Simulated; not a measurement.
## BiN (model cell, started as CsCl type), mode at q = (0, -0.5, -0.5) of 255.5i cm⁻¹, pattern of space group no. 51: energy from the parent against largest atomic shift, fitted and tested on a withheld row

System: BiN (model cell, started as CsCl type), mode at q = (0, -0.5, -0.5) of 255.5i cm⁻¹, pattern of space group no. 51, 2 Bi and 2 N in the cell. Cell as run: a = 3.138, b = 4.437, c = 4.437 Å, angles 90.0, 90.0, 90.0°, 4 atoms. From the study “What BiN (model cell, started as CsCl type) distorts into”.

Method: DFT PBEsol, scalar-relativistic, plane waves, PAW. Settings shared by all rows: cutoff 420 eV, Methfessel-Paxton occupations, smearing width 0.2 eV. Each path keeps the symmetry of its pattern, so a lower phase may lie along a pattern not tried. The volume moved by more than a tenth on the k mesh of the start, so the energy gain is rough. Spin-orbit coupling is left out, which can matter for the heavy elements here. A phonon run warned that its eigensolver left some bands unconverged in a pass. The starting cell was built on a prototype and not taken from a measurement, so the phase need not exist.

Results; the value marked ? is withheld:

```
largest atomic shift (Å)  energy from the parent (meV/atom)
                       0                                0.0
                    0.04                                  ?
                    0.08                               -6.3
                    0.14                              -16.1
                    0.22                              -30.5
                    0.32                              -35.6
                    0.45                               -1.4
                     0.6                              102.6
```

Q: What energy from the parent should the row at largest atomic shift = 0.04 Å hold? Fit a suitable law to the other rows.

**Law.** Measured from the parent, where it is zero, the energy is expanded in even powers of the amplitude, as for a mode whose two signs are alike. In symbols, E = c2 u² + c4 u⁴ + c6 u⁶, with energy from the parent in meV/atom.

**Fit.** Least squares on 6 rows gives c2 = -868.46, c4 = 5633.7 and c6 = -6750.24.

```
largest atomic shift (Å)  computed     fit  computed − fit
                    0.08      -6.3   -5.33           -0.97
                    0.14     -16.1  -14.91           -1.19
                    0.22     -30.5  -29.60           -0.90
                    0.32     -35.6  -37.10            1.50
                    0.45      -1.4   -0.90           -0.50
                     0.6     102.6  102.54            0.06
```

The quadratic term is negative, so the parent is unstable along this mode; the fit's minimum lies at u = 0.304 Å, 37.5 meV/atom down.

**Prediction.** At largest atomic shift = 0.04 Å the law predicts -1.38 meV/atom. The computed value is -1.8 meV/atom, 0.42 below the prediction. The row lies between zero, where the law vanishes, and the first fitted row, so this is an interpolation. The miss is smaller than the rms residual of the fit, 0.97.

Measured cost of this study's runs, whether or not they are used above (PBEsol, BiN, cutoff 420 eV), all on 4 threads of Arm Neoverse V2, shared host:

| run | atoms | k-mesh | q-mesh | runs | wall time |
| --- | --- | --- | --- | --- | --- |
| SCF | 2 | 6×6×6 | – | 1 | 0.33 s |
| cell relaxation | 2 | 6×6×6 | – | 1 | 1.3 s |
| cell relaxation | 2 | 14×14×14 | – | 1 | 3.5 s |
| cell relaxation | 2 | 16×16×16 | – | 1 | 4.6 s |
| DFPT phonons | 2 | 16×16×16 | – | 1 | 12 s |
| DFPT phonons | 2 | 16×16×16 | 4×4×4 | 1 | 6.1 min |
| SCF | 4 | 14×10×10 | – | 8 | 4.1 to 7.2 s each |

[Logs are printed without paths, hosts, clocks, repeated set-up lines and the standing remarks that a program may print on its own settings, such as how far it seeks lower states.]

[Hosts, paths, dates, database ids (printed as entryN), source tags and the programs' standing remarks are cut or masked in the printed files.]
